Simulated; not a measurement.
# Simulated STM of Fe(110)-(rectangular two-atom cell)-Na surface alloy, part 5 of 5

Wanted: filled- and empty-state images of Fe(110)-(rectangular two-atom cell)-Na surface alloy.

Plane-wave DFT, LDA, built-in PAW (the session's first sound run).

So far, work function, upper face (eV): step 2 (relaxing the slab, LDA) 2.99; step 3 (band densities for the images, LDA) 3.00; step 4 (another functional: hamiltonian.xc = "rpbe") 2.80; step 5 (another functional: hamiltonian.xc = "r2scan") 2.98.

**7. A changed input**

This step: plane-wave DFT, LDA, built-in PAW; Tersoff-Hamann images, but for the change named below.

Another changed input: it repeats the earlier run that gave the images with hamiltonian.dispersion to d3bjatm, scf.eigensolver.kind to davidson and basis.precision to f64; its output block differs too.

The input, input.yaml:

```yaml
crystal:
  lattice:
    - [4.058792924, 0.0, 0.0]
    - [0.0, 2.87, 0.0]
    - [0.0, 0.0, 23.932189386]
  atoms:
    - { symbol: Fe, position: [0.0, 0.0, 0.3551701795], spin: 2.5 }
    - { symbol: Fe, position: [0.5, 0.5, 0.3551701795], spin: 2.5 }
    - { symbol: Fe, position: [0.0, 0.5, 0.4399679566], spin: 2.5 }
    - { symbol: Fe, position: [0.5, 0.0, 0.4399679566], spin: 2.5 }
    - { symbol: Fe, position: [0.0, 0.0, 0.5150693016], spin: 2.5 }
    - { symbol: Fe, position: [0.5, 0.5, 0.5250684876], spin: 2.5 }
    - { symbol: Fe, position: [0.0, 0.5, 0.584891824], spin: 2.5 }
    - { symbol: Na, position: [0.5, 0.0, 0.6473336568] }
magnetization:
  spin_polarized: true
kpoints:
  mp_grid: { grid: [16, 20, 1] }
hamiltonian:
  xc: lda
  dispersion: d3bjatm
scf:
  occupations: { method: fermi_dirac, width: 0.05 }
  convergence: { dr2_threshold: 1.0e-09 }
  n_extra_bands: 18
  eigensolver: { kind: davidson }
efield:
  axis: 3
  dipole_correction: true
  ramp_position: 0.97
  ramp_width: 0.06
output:
  band_densities: [{ e_range: [-0.4, 0] }, { e_range: [0, 0.4] }]
  write_potential: true
  write_density: true
  volumetric_format: npy
basis:
  precision: f64
```

The run is started by

```bash
$ dft run input.yaml --threads 4 --pin off --max-ram 12288MiB --backend cpu --events-out ev --progress --plain --runs-dir out
```

Numbers of over 12 decimals in the logs are rounded to 6 here.

Output:

```text
[...]
Warning: the engine holds no damping parameters fitted to this dispersion correction and functional, so the run takes those fitted to pbe (hamiltonian.dispersion, under Limitations)
[...]
Crystal: 8 atoms, lattice volume = 278.780 Å³
Basis set: ecut = 420 eV, 5463 PW (Γ)
Bands: 79, of which v1, the nominal top of the filled ones, is band 61 counted from 1 (60 counted from 0)
Symmetry: 4 space group operations
k-points: 99 of 320
[...]
Starting moments: Σ|m| = 17.5 μB on 7 of 8 sites
[...]
SCF iter  20: F=-32403.057080 eV  HF=-32403.057080 eV  |F-HF|=9.09e-11  |Δ(HF+E_count)|=  5.09e-11  Δρ=5.34e-8 (↑5.34e-8 ↓4.28e-8)  dr2=5.16e-11  dr2_m=4.62e-13  M=16.752 μB ∫|m|=17.149 μB  ethr=2.83e-12 (applied; sched 1.00e-12)  p=0.133 e·Å  D=8.65e-2 V/Å  ΔV_dip=-2.07 eV  dr2_dipole=4.88e-12  V_vac-E_F(+/−)=3.00/5.07 eV  ⟨swp⟩=2.0  Hψ=27943  notcnv=0
SCF 1 converged in 20 iterations: F = -32403.057080 eV  dr2 = 5.16e-11
[...]
the search or the solves at the SCF's close seem to have found levels that the self-consistency loop had missed (the run counts 2). By its estimate they hold under 1e-12 electrons; where the run keeps them, the occupations were computed again with them
[...]
SCF converged after 20 iterations
[...]
Magnetization: 16.7522 μB (68.8761 up, 52.1239 down)
Absolute magnetization: 17.1501 μB (∫|ρ↑−ρ↓|, with the PAW one-centre terms)
[...]
Per-site moments (μB) at R_I (Å): [(2.604545, 1.025266), (2.595268, 1.025266), (2.199007, 0.948719), (2.368024, 1.025266), (1.797249, 0.908576), (2.553806, 1.024481), (2.255549, 0.908576), (-0.000509519, 1.183875)]
Free energy (F): -32403.057080 eV
[...]
Internal energy: -32402.987708 eV  (E = F + TS)
E sigma→0 (E₀):  -32403.022394 eV
Entropy (-TS):   -0.069372 eV (-8.672 meV/atom)
Fermi energy:    3.030977 eV
Dipole field:    D = 0.086487 V/Å  (p = 0.133245 e·Å, saw-weighted, corrected)
Work function:   Φ+ = 2.9962 eV   Φ− = 5.0661 eV
[...]
--- Band table (eV; the first three rows and the last of 198) ---
  k-point 0 ↑: bands = [... 57 lower, 1.8545, 1.9834, 1.9890, 2.0133, 2.0182, 2.1106, 2.2735, 2.5503, ... 14 higher]
  k-point 1 ↑: bands = [... 57 lower, 1.8641, 1.9572, 1.9863, 1.9993, 2.0201, 2.1116, 2.3063, 2.4660, ... 14 higher]
  k-point 2 ↑: bands = [... 57 lower, 1.8930, 1.9561, 1.9567, 1.9725, 2.0258, 2.1145, 2.3648, 2.3891, ... 14 higher]
  k-point 98 ↓: bands = [... 57 lower, 4.3955, 4.4557, 4.4960, 4.5962, 4.7067, 4.8373, 4.8820, 4.9380, ... 14 higher]
--- Band densities, each state counted as filled ---
  window                                       electrons  max residual (eV)  cut levels
  e_range: [-0.4, 0]                 2.184375 + 2.368750             5.1e-6           0
  e_range: [0, 0.4]                  0.934375 + 1.881250             6.1e-6           0
```

The job ended after 9.3 min (4 threads of Arm Neoverse V1, shared host; peak memory 3.4 GiB; 36 min of CPU time).

This step gave:

```
energy at zero smearing        : -32403.0224 eV
total moment                   : 16.75 μB
site moments                   : 2.605, 2.595, 2.199, 2.368, 1.797, 2.554, 2.256, -5.10e-4 μB
work function, upper face      : 2.996 eV
work function, lower face      : 5.066 eV
dipole along the normal        : 0.1332 e·Å
decay constant at -0.4 V       : 0.9069 Å⁻¹
decay constant at +0.4 V       : 0.8786 Å⁻¹
step between the vacuum levels : -2.070 eV
```

Tip height over the top atom over a1 and a2. Constant current at the density 8.594e-04 e/Å^3, sample bias -0.4 V.

Ten even steps from '0' (2.477 Å) to '9' (2.515 Å):
```
333445667889999999998876654433
333345567788999999988776554333
223344567788999999988776544332
222334566788999999988766543322
112233556788999999988765533221
111223456778999999987765432211
001123456778999999987765432110
000122355678999999987655322100
000112345678899999887654321100
000112345678899999887654321100
000112345678899999887654321100
000122355678999999987655322100
001123456778999999987765432110
111223456778999999987765432211
112233556788999999988765533221
222334566788999999988766543322
223344567788999999988776544332
333345567788999999988776554333
333445667889999999998876654433
333445667889999999998876654433
```
Columns: a1 from 0 to 0.967; rows upwards: a2 from 0 to 0.95.

Tip height over the top atom over a1 and a2. Constant current at the density 8.229e-04 e/Å^3, sample bias -0.4 V, tip polarisation 0.4 along the up spin.

Ten even steps from '0' (2.482 Å) to '9' (2.511 Å):
```
334455677889999999998877655443
333445667889999999998876654433
333345567788999999988776554333
223344567788999999988776544332
222234556788999999988765543222
111233456778999999987765433211
111123456778899999887765432111
001123445678899999887654432110
000122345678899999887654322100
000112345678899999887654321100
000122345678899999887654322100
001123445678899999887654432110
111123456778899999887765432111
111233456778999999987765433211
222234556788999999988765543222
223344567788999999988776544332
333345567788999999988776554333
333445667889999999998876654433
334455677889999999998877655443
344455677889999999998877655444
```
Columns: a1 from 0 to 0.967; rows upwards: a2 from 0 to 0.95.

Tip height over the top atom over a1 and a2. Constant current at the density 6.526e-04 e/Å^3, sample bias +0.4 V.

Values in Å, 12 rows by 16 columns, each cell a mean:
```
2.500 2.500 2.499 2.498 2.495 2.492 2.489 2.487 2.486 2.488 2.490 2.494 2.496 2.499 2.500 2.500
2.501 2.501 2.501 2.499 2.497 2.495 2.492 2.490 2.489 2.490 2.493 2.496 2.498 2.500 2.501 2.501
2.503 2.503 2.502 2.502 2.500 2.498 2.495 2.494 2.493 2.494 2.496 2.499 2.501 2.502 2.503 2.503
2.505 2.505 2.504 2.504 2.503 2.502 2.500 2.498 2.498 2.499 2.501 2.502 2.504 2.504 2.505 2.505
2.506 2.506 2.506 2.506 2.505 2.504 2.502 2.501 2.501 2.502 2.503 2.505 2.506 2.506 2.506 2.506
2.507 2.507 2.507 2.507 2.506 2.505 2.504 2.503 2.503 2.503 2.505 2.506 2.507 2.507 2.507 2.507
2.507 2.507 2.507 2.507 2.506 2.505 2.503 2.502 2.502 2.503 2.504 2.505 2.506 2.507 2.507 2.507
2.505 2.505 2.505 2.505 2.504 2.502 2.501 2.500 2.499 2.500 2.502 2.503 2.505 2.505 2.505 2.505
2.504 2.504 2.503 2.503 2.502 2.500 2.498 2.496 2.495 2.497 2.498 2.501 2.502 2.503 2.503 2.504
2.502 2.502 2.501 2.500 2.498 2.496 2.493 2.491 2.491 2.492 2.494 2.497 2.499 2.501 2.502 2.502
2.501 2.501 2.500 2.498 2.496 2.493 2.490 2.488 2.487 2.489 2.491 2.494 2.497 2.499 2.500 2.501
2.500 2.500 2.499 2.497 2.495 2.491 2.488 2.486 2.485 2.487 2.490 2.493 2.496 2.498 2.500 2.500
```
Columns: a1 from 0 to 0.967; rows upwards: a2 from 0 to 0.95.

Tip height over the top atom over a1 and a2. Constant current at the density 6.506e-04 e/Å^3, sample bias +0.4 V, tip polarisation 0.4 along the up spin.

Values in Å, 12 rows by 16 columns, each cell a mean:
```
2.493 2.493 2.495 2.496 2.498 2.499 2.499 2.499 2.499 2.499 2.499 2.498 2.497 2.496 2.494 2.493
2.493 2.494 2.495 2.497 2.499 2.500 2.501 2.501 2.501 2.501 2.501 2.500 2.498 2.496 2.495 2.493
2.494 2.495 2.497 2.499 2.501 2.502 2.503 2.503 2.503 2.503 2.503 2.502 2.500 2.498 2.496 2.494
2.495 2.496 2.498 2.500 2.503 2.505 2.506 2.507 2.507 2.506 2.505 2.504 2.501 2.499 2.497 2.495
2.495 2.496 2.499 2.501 2.504 2.506 2.508 2.509 2.509 2.508 2.507 2.505 2.503 2.500 2.497 2.496
2.496 2.497 2.499 2.502 2.505 2.507 2.509 2.510 2.510 2.509 2.508 2.506 2.503 2.501 2.498 2.496
2.496 2.496 2.499 2.502 2.504 2.507 2.508 2.509 2.510 2.509 2.508 2.506 2.503 2.500 2.498 2.496
2.495 2.496 2.498 2.501 2.503 2.505 2.507 2.508 2.508 2.507 2.506 2.505 2.502 2.500 2.497 2.495
2.494 2.495 2.497 2.499 2.501 2.503 2.505 2.505 2.505 2.505 2.504 2.503 2.500 2.499 2.496 2.495
2.493 2.494 2.496 2.498 2.500 2.501 2.502 2.502 2.502 2.502 2.501 2.500 2.499 2.497 2.495 2.494
2.493 2.494 2.495 2.497 2.498 2.499 2.500 2.499 2.499 2.500 2.499 2.499 2.498 2.496 2.494 2.493
2.492 2.493 2.494 2.496 2.498 2.498 2.498 2.498 2.498 2.498 2.498 2.498 2.497 2.495 2.494 2.493
```
Columns: a1 from 0 to 0.967; rows upwards: a2 from 0 to 0.95.

| quantity | this run | earlier run | difference |
| --- | --- | --- | --- |
| work function, upper face (eV) | 2.996 | 2.996 | -2.9e-5 |
| work function, lower face (eV) | 5.066 | 5.066 | 3.8e-5 |
| dipole along the normal (e·Å) | 0.1332 | 0.1332 | 4.3e-6 |
| total moment (μB) | 16.75 | 16.75 | -1.2e-6 |
| decay constant at -0.4 V (Å⁻¹) | 0.9069 | 0.9069 | 3.4e-7 |
| corrugation at -0.4 V, setpoint from 2.5 Å (Å) | 0.03779 | 0.03779 | -3.3e-7 |
| corrugation at -0.4 V, setpoint from 2.5 Å, polarised tip (Å) | 0.02877 | 0.02877 | -2.7e-7 |
| decay constant at +0.4 V (Å⁻¹) | 0.8786 | 0.8786 | 2.5e-7 |
| corrugation at +0.4 V, setpoint from 2.5 Å (Å) | 0.02211 | 0.02211 | 6.5e-8 |

Nothing in the table moves by 0.01 in its unit (for the dipole 0.5 % and 5e-5 e·Å). The run took 20 SCF cycles against 19.

**8. Results**

```
work function                                                          : 3.00 eV
filled states, sample bias -0.05 V, setpoint the mean density at 2.5 Å : corrugation 0.025 Å, highest 1.4 Å off the nearest upper atom (Fe)
filled states, sample bias -0.05 V, setpoint the mean density at 4 Å   : corrugation 0.017 Å, highest 1.4 Å off the nearest upper atom (Fe)
filled states, sample bias -0.4 V, setpoint the mean density at 2.5 Å  : corrugation 0.038 Å, highest over Na
filled states, sample bias -0.4 V, setpoint the mean density at 4 Å    : corrugation 0.011 Å, highest over Na
filled states, sample bias -1.2 V, setpoint the mean density at 2.5 Å  : corrugation 0.046 Å, highest 1.4 Å off the nearest upper atom (Na)
filled states, sample bias -1.2 V, setpoint the mean density at 4 Å    : corrugation 0.015 Å, highest over Na
empty states, sample bias +0.05 V, setpoint the mean density at 2.5 Å  : corrugation 0.14 Å, highest over Na
empty states, sample bias +0.05 V, setpoint the mean density at 4 Å    : corrugation 0.043 Å, highest over Na
empty states, sample bias +0.4 V, setpoint the mean density at 2.5 Å   : corrugation 0.022 Å, highest over Fe
empty states, sample bias +0.4 V, setpoint the mean density at 4 Å     : corrugation 0.022 Å, highest over Fe
empty states, sample bias +1.2 V, setpoint the mean density at 2.5 Å   : corrugation 0.12 Å, highest 1.4 Å off the nearest upper atom (Na)
empty states, sample bias +1.2 V, setpoint the mean density at 4 Å     : corrugation 0.037 Å, highest 1.4 Å off the nearest upper atom (Na)
```

**Reading.** The bright spots lie over a site between the upper atoms or, by bias and height, over Na in the filled states and over Na or, by bias and height, over Fe or, by bias and height, over a site between the upper atoms in the empty states, with corrugations from 0.011 to 0.14 Å. Between 3 and 5 Å the density falls as exp(−2κz) with κ from 0.73 to 0.92 Å⁻¹, so the current drops by a factor of 4.3 to 6.3 per ångström. A spin-polarised tip changes the corrugation; over all biases run the largest change is from 0.025 to 0.059 Å. Windows of 0.1 eV or less hold few states of the mesh, so their images are sensitive to sampling. The Tersoff-Hamann model takes an s-wave tip and leaves out forces between tip and sample. Images nearer than 3 Å are at the edge of what it can describe. The in-plane cell was held at the value typed in, not relaxed. The magnetic order is the one reached from the typed start; other orders were not compared.

[Logs are printed without paths, hosts, clocks, repeated set-up lines and the standing remarks that a program may print on its own settings, such as how far it seeks lower states.]

[Hosts, paths, dates, database ids (printed as entryN), source tags and the programs' standing remarks are cut or masked in the printed files.]
